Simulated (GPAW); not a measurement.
# STM contrast on 1T-PtSTe monolayer

Aim: Tersoff-Hamann images of 1T-PtSTe monolayer at several biases.

Method: GPAW, PAW setups; layer in a repeated cell with vacuum, relaxation of atoms and in-plane cell, in the first sound run; inputs show where later runs differ, in GPAW 26.7.0.

Report form: the programs' logs are mostly left out.

**1. The structure**

The cell holds 3 atoms: 1 Te, 1 Pt and 1 S. Its edges and angles: a = 3.795 Å, b = 3.795 Å, c = 20.338 Å, α = 90.0°, β = 90.0°, γ = 120.0°. Vacuum lies along c.

**2. Relaxing the atoms**

The atoms are relaxed first, since the surface dipole, and with it the work function, follows the positions of the outer layers.

The input, run.py:

```python
import json
import numpy as np
from ase import Atoms
from ase.filters import FrechetCellFilter
from ase.optimize import BFGS
from gpaw import GPAW, PW

slab = Atoms(
    ['Te', 'Pt', 'S'],
    positions=[
        [1.89750, 1.09552, 9.00000],
        [0.00000, 0.00000, 10.44385],
        [-0.00000, 2.19104, 11.33828]],
    cell=[[3.795, 0.0, 0.0], [-1.8975, 3.28657, 0.0], [0.0, 0.0, 20.3383]],
    pbc=[True, True, True])

slab.calc = GPAW(mode=PW(600), xc='PBE', kpts={'size': (9, 9, 1), 'gamma': True},
                 occupations={'name': 'fermi-dirac', 'width': 0.05}, nbands='160%',
                 convergence={'density': 1e-05}, maxiter=200,
                 symmetry={'tolerance': 1e-3}, txt='slab.txt')
result = {}
# The in-plane cell is free; stress needs a cell that repeats along all three vectors
path = []
opt = BFGS(FrechetCellFilter(slab, mask=[1, 1, 0, 0, 0, 1]), maxstep=0.2)
opt.attach(lambda: path.append((slab.get_potential_energy(), slab.positions.tolist(), slab.get_forces().tolist())))
result['relaxed'] = bool(opt.run(fmax=0.02, steps=45))
result['path'] = path
result['cell'] = slab.cell.tolist()
print('in-plane lattice', slab.cell.cellpar().round(4)[[0, 1, 5]])
energy = slab.get_potential_energy()
fermi = slab.calc.get_fermi_level()
v = slab.calc.get_electrostatic_potential().mean((0, 1)) - fermi
n = slab.calc.get_pseudo_density().mean((0, 1))
L = slab.cell[2, 2]
z = np.arange(len(v)) * L / len(v)
low, high = slab.positions[:, 2].min(), slab.positions[:, 2].max()
below, above = np.interp([low - 6.8, high + 6.8], z, v)
slopes = [np.interp(x, z, np.gradient(v, z)) for x in (low - 6.8, high + 6.8)]
eps = np.array([[slab.calc.get_eigenvalues(k, s) for k in range(len(slab.calc.get_ibz_k_points()))]
                for s in range(slab.calc.get_number_of_spins())]) - fermi
top, bottom = eps[eps < 0].max(), eps[eps > 0].min()
dipole = slab.get_dipole_moment()[2]
print(f'energy {energy:.4f} eV, Fermi level {fermi:.4f} eV, dipole {dipole:.5f} e A')
print(f'potential 6.8 A off the faces, from the Fermi level: lower {below:.4f} eV, upper {above:.4f} eV')
print(f'slope of the potential there: lower {slopes[0]:.5f}, upper {slopes[1]:.5f} eV/A')
print(f'nearest levels on the mesh: {top:.4f} and {bottom:.4f} eV')
print('magnetic moment', round(slab.get_magnetic_moment(), 3))
result.update(energy=energy, fermi=fermi, dipole=dipole, below=below, above=above, slopes=slopes, edges=[top, bottom],
              z=z.tolist(), v=v.tolist(), n=n.tolist(), positions=slab.positions.tolist(),
              forces=slab.get_forces(apply_constraint=False).tolist(), moments=slab.get_magnetic_moments().tolist())
json.dump(result, open('result.json', 'w'))
```

Run with:

```sh
$ OMP_NUM_THREADS=1 OPENBLAS_NUM_THREADS=1 python run.py
```

Wall time 7.2 min (1 thread of Intel Xeon Platinum 8375C at 2.90GHz (Ice Lake), shared host); peak memory 0.4 GiB.

This step gave:

```
dipole along the normal                    : -0.1374 e·Å
levels nearest the Fermi level on the mesh : -0.4920, 0.4226 eV from the Fermi level
```

Electrostatic potential energy of an electron (without an applied field's), less the Fermi level, planar mean against z:

z (Å), electrostatic potential energy of an electron (without an applied field's), less the Fermi level, planar mean (eV) and a bar from the least value:
```
        0        5.0 #############################
        1        4.9 #############################
        2        4.8 #############################
        3        4.7 #############################
        4        4.7 #############################
        5        4.6 #############################
        6        4.4 ############################
        7        4.1 ############################
        8       -0.2 ######################
        9      -17.8 
       10      -11.0 #########
       11       -7.6 #############
       12       -2.2 ####################
       13        5.3 ##############################
       14        5.6 ##############################
       15        5.6 ##############################
       16        5.5 ##############################
       17        5.4 ##############################
       18        5.3 ##############################
       19        5.2 #############################
       20        5.1 #############################
```

The pseudo valence density, planar mean by z:

z (Å), pseudo valence density, planar mean (e/Å³) and a bar:
```
      5.0       0.00 
      5.5       0.00 
      6.0       0.00 
      6.5       0.00 
      7.0       0.01 
      7.5       0.05 #
      8.0       0.16 ####
      8.5       0.24 ######
      9.0       0.14 ###
      9.5       0.45 ###########
     10.0       0.89 ######################
     10.5       1.23 ##############################
     11.0       0.55 #############
     11.5       0.33 ########
     12.0       0.27 #######
     12.5       0.10 ##
     13.0       0.02 #
     13.5       0.00 
     14.0       0.00 
     14.5       0.00 
     15.0       0.00
```

The relaxation lowered the energy of the cell by 0.410 eV (energies extrapolated to zero smearing; the optimiser's log prints free energies). The largest force left on a free atom is 0.0067 eV/Å.

**3. Plane waves, PBE**

The work function is the vacuum plateau of the electrostatic potential less the Fermi level; a dipole layer lets the two faces have plateaus of their own.

This step: GPAW, PAW setups; slab in vacuum (GPAW 26.7.0).

The cell differs from the one that the last finished run ended in (c 20.338 → 20.619 Å).

The input, run.py:

```python
import json
import numpy as np
from ase import Atoms
from ase.dft.stm import STM
from gpaw import GPAW, PW

slab = Atoms(
    ['Te', 'Pt', 'S'],
    positions=[
        [1.90389, 1.09921, 9.00000],
        [-0.00000, -0.00000, 10.42912],
        [0.00000, 2.19842, 11.61942]],
    cell=[[3.80779, -0.0, 0.0], [-1.90389, 3.29764, 0.0], [0.0, 0.0, 20.6194]],
    pbc=[True, True, False])

slab.calc = GPAW(mode=PW(400), xc='PBE', kpts={'size': (9, 9, 1), 'gamma': True},
                 occupations={'name': 'fermi-dirac', 'width': 0.05}, nbands='160%',
                 convergence={'density': 1e-05}, maxiter=200,
                 poissonsolver={'dipolelayer': 'xy'},
                 symmetry={'tolerance': 1e-3}, txt='slab.txt')
result = {}
energy = slab.get_potential_energy()
fermi = slab.calc.get_fermi_level()
v = slab.calc.get_electrostatic_potential().mean((0, 1)) - fermi
n = slab.calc.get_pseudo_density().mean((0, 1))
L = slab.cell[2, 2]
z = np.arange(len(v)) * L / len(v)
low, high = slab.positions[:, 2].min(), slab.positions[:, 2].max()
below, above = np.interp([low - 6.8, high + 6.8], z, v)
slopes = [np.interp(x, z, np.gradient(v, z)) for x in (low - 6.8, high + 6.8)]
eps = np.array([[slab.calc.get_eigenvalues(k, s) for k in range(len(slab.calc.get_ibz_k_points()))]
                for s in range(slab.calc.get_number_of_spins())]) - fermi
top, bottom = eps[eps < 0].max(), eps[eps > 0].min()
dipole = slab.get_dipole_moment()[2]
print(f'energy {energy:.4f} eV, Fermi level {fermi:.4f} eV, dipole {dipole:.5f} e A')
print(f'potential 6.8 A off the faces, from the Fermi level: lower {below:.4f} eV, upper {above:.4f} eV')
print(f'slope of the potential there: lower {slopes[0]:.5f}, upper {slopes[1]:.5f} eV/A')
print(f'nearest levels on the mesh: {top:.4f} and {bottom:.4f} eV')
print('magnetic moment', round(slab.get_magnetic_moment(), 3))
result.update(energy=energy, fermi=fermi, dipole=dipole, below=below, above=above, slopes=slopes, edges=[top, bottom],
              z=z.tolist(), v=v.tolist(), n=n.tolist(), positions=slab.positions.tolist(),
              forces=slab.get_forces(apply_constraint=False).tolist(), moments=slab.get_magnetic_moments().tolist())

# Images need the states of the whole zone, up to time reversal
slab.calc = slab.calc.fixed_density(symmetry={'point_group': False}, txt='states.txt', nbands='220%',
                                    convergence={'bands': 'CBM+0.8'})
stm = STM(slab)
result['stm'] = []
for bias in [-0.5, 0.5]:
    height = high + 4.0
    current = stm.get_averaged_current(bias, height)
    x, y, h = stm.scan(bias, current)
    i, f = divmod(height / L * stm.ldos.shape[2], 1)
    I = abs((1 - f) * stm.ldos[:, :, int(i)] + f * stm.ldos[:, :, int(i) + 1])
    print(f'bias {bias} V: mean current at 4.0 A {current:.4e}, corrugation {np.ptp(h):.4f} A')
    result['stm'].append(dict(bias=bias, current=current, h=(h - high).tolist(), I=I.tolist()))
json.dump(result, open('result.json', 'w'))
```

Wall time 80 s (1 thread); peak memory 0.38 GiB.

Numbers from this step:

```
dipole along the normal                    : -0.1040 e·Å
levels nearest the Fermi level on the mesh : -0.4862, 0.4175 eV from the Fermi level
upper work function                        : 5.801 eV
lower work function                        : 4.306 eV
corrugation -0.5                           : 0.1562 Å
upper ionisation energy                    : 6.287 eV
```

Electrostatic potential energy of an electron (without an applied field's), less the Fermi level, planar mean against z:

```tsv
z (Å)	electrostatic potential energy of an electron (without an applied field's), less the Fermi level, planar mean (eV)
0	5.05
1	4.31
2	4.31
3	4.31
4	4.31
5	4.30
6	4.29
7	4.06
8	0.672
9	-18.1
10	-9.76
11	-7.95
12	-4.30
13	5.28
14	5.78
15	5.80
16	5.80
17	5.80
18	5.80
19	5.80
20	5.80
```

Pseudo valence density, planar mean against z:

```tsv
z (Å)	pseudo valence density, planar mean (e/Å³)
5	5.2e-5
6	6.8e-4
7	0.0102
8	0.132
9	0.117
10	0.765
11	0.614
12	0.293
13	0.0286
14	0.00127
15	6.7e-5
```

Tip height over the top atom over a1 and a2. Sample bias -0.5 V, constant current at the mean current 4.0 Å over the top atom.

Ten even steps from '_' (3.93 Å) to '@' (4.09 Å):
```
____..::--==++**####**++==--::..____
__..::--==++**######**++==--::..____
..::--==****##%%%%##****==--::..____
::--==**####%%%%%%####**==--::......
--==++**##%%@@@@%%##**++==--::::::::
--++**##%%@@@@@@%%##**++--::..::..::
==**##%%%%@@@@%%%%##**==--........--
++####%%%%%%%%%%####++--::......::--
**################**==::........::==
++******##******++==::..........::==
==++++****++++==--::............::--
--==========----::......__......::--
------------::....................::
::::::::::::......................::
..........::::................::::..
________..::....::::::::::....::..__
________..::::----====----::::..____
______..::----==++**++==----::..____
```
Columns: a1 from 0 to 0.944; rows upwards: a2 from 0 to 0.944.

Local density of states summed over the bias window over a1 and a2. Sample bias -0.5 V, constant height 4.0 Å over the top atom.

Ten even steps from '_' (0.90 × 1e-6 arbitrary) to '@' (1.46 × 1e-6 arbitrary):
```
____....::--==++****++==--::....____
__....::==++++**##**++++==::....____
....::==++**##%%%%##**++==::........
..::==++**##%%@@%%##**++==::........
::--++**##%%@@@@%%##**++--::........
--==++##%%@@@@@@%%##++==--..........
==++**%%@@@@@@@@%%**++==::........::
==**##%%%%%%%%%%##**==--..........--
++****########****++--::........::--
==++++******++++==--::..........::--
====++++++++====--::..________..::--
----======----::......______......::
::::::::::::..........____..........
......................__............
....................................
______............::::::............
______........::--------::........__
______....::--====++====--::....____
```
Columns: a1 from 0 to 0.944; rows upwards: a2 from 0 to 0.944.

The layer is gapped, so the Fermi level lies somewhere inside the gap, set by smearing and numerics, and these work functions are no property of the material; the band edges below the vacuum level are. The potential is flat to 4.8e-5 eV/Å where it is read, so the vacuum is wide enough. At 0.5 V the search found no usable constant-current contour near the set height, so the printed corrugation is no image; it is left out.

**4. A changed run**

One more run, with changed settings.

The input, run.py:

```python
import json
import numpy as np
from ase import Atoms
from gpaw import GPAW, PW

slab = Atoms(
    ['Te', 'Pt', 'S'],
    positions=[
        [1.90389, 1.09921, 9.00000],
        [-0.00000, -0.00000, 10.42912],
        [0.00000, 2.19842, 11.61942]],
    cell=[[3.80779, -0.0, 0.0], [-1.90389, 3.29764, 0.0], [0.0, 0.0, 20.6194]],
    pbc=[True, True, False])

slab.calc = GPAW(mode=PW(400), xc='PBE', kpts={'size': (9, 9, 1), 'gamma': True},
                 occupations={'name': 'fermi-dirac', 'width': 0.05}, nbands='160%',
                 convergence={'density': 1e-05}, maxiter=50,
                 poissonsolver={'dipolelayer': 'xy'},
                 symmetry={'tolerance': 1e-3}, txt='slab.txt')
result = {}
energy = slab.get_potential_energy()
fermi = slab.calc.get_fermi_level()
v = slab.calc.get_electrostatic_potential().mean((0, 1)) - fermi
n = slab.calc.get_pseudo_density().mean((0, 1))
L = slab.cell[2, 2]
z = np.arange(len(v)) * L / len(v)
low, high = slab.positions[:, 2].min(), slab.positions[:, 2].max()
below, above = np.interp([low - 1.0, high + 1.0], z, v)
slopes = [np.interp(x, z, np.gradient(v, z)) for x in (low - 1.0, high + 1.0)]
eps = np.array([[slab.calc.get_eigenvalues(k, s) for k in range(len(slab.calc.get_ibz_k_points()))]
                for s in range(slab.calc.get_number_of_spins())]) - fermi
top, bottom = eps[eps < 0].max(), eps[eps > 0].min()
dipole = slab.get_dipole_moment()[2]
print(f'energy {energy:.4f} eV, Fermi level {fermi:.4f} eV, dipole {dipole:.5f} e A')
print(f'potential 1.0 A off the faces, from the Fermi level: lower {below:.4f} eV, upper {above:.4f} eV')
print(f'slope of the potential there: lower {slopes[0]:.5f}, upper {slopes[1]:.5f} eV/A')
print(f'nearest levels on the mesh: {top:.4f} and {bottom:.4f} eV')
print('magnetic moment', round(slab.get_magnetic_moment(), 3))
result.update(energy=energy, fermi=fermi, dipole=dipole, below=below, above=above, slopes=slopes, edges=[top, bottom],
              z=z.tolist(), v=v.tolist(), n=n.tolist(), positions=slab.positions.tolist(),
              forces=slab.get_forces(apply_constraint=False).tolist(), moments=slab.get_magnetic_moments().tolist())
json.dump(result, open('result.json', 'w'))
```

Elapsed: 24 s, on 1 thread; peak memory 0.21 GiB.

The run finished. A setting was moved off its sound value on purpose, so it serves as a test and not as the result.

The fault put into the input: the potential probed 1 A off the face (probe = 1.0).

**5. What came out**

- work function, upper and lower face (Fermi level placed in the gap by the smearing): 5.801 and 4.306 eV
- ionisation energy from the upper face (highest filled level on the mesh): 6.29 eV
- electron affinity from the upper face (lowest empty Kohn-Sham level on the mesh): 5.38 eV
- dipole along the normal: -0.104 e Å
- corrugation at -0.5 V: 0.156 Å

At -0.5 V the tip height varies by 0.16 Å over the cell. Negative sample bias images filled states, positive bias empty ones. The two faces differ by 1.5 eV, the step that the slab's dipole makes (e p/(ε0 A) gives 1.5 eV), so the dipole layer is needed. The levels nearest the Fermi level on the mesh lie 0.904 eV apart, so the slab is gapped there: the smearing puts the Fermi level inside the gap, and from either face the ionisation energy is the work function plus 0.49 eV. Both are Kohn-Sham levels on the mesh, and semilocal gaps are too small, so the affinity tends to come out too large and the ionisation energy too small. The images are of Tersoff-Hamann type: an s-wave tip, no tip-sample forces, heights closer than in a microscope. With elements this heavy, spin-orbit coupling can move band edges by tenths of an eV. The relaxation of atoms and cell ran in a fully periodic cell without the dipole layer, so the atoms of this polar layer felt a small spurious field. Biases count from a Fermi level whose place in the gap is arbitrary, so only their reach past the band edges has a meaning. The layer's cell and atoms come from the relaxation; spin-orbit coupling and temperature are left out.

[Logs are printed without paths, hosts, clocks, repeated set-up lines and the standing remarks that a program may print on its own settings, such as how far it seeks lower states.]

[Hosts, paths, dates, database ids (printed as entryN), source tags and the programs' standing remarks are cut or masked in the printed files.]
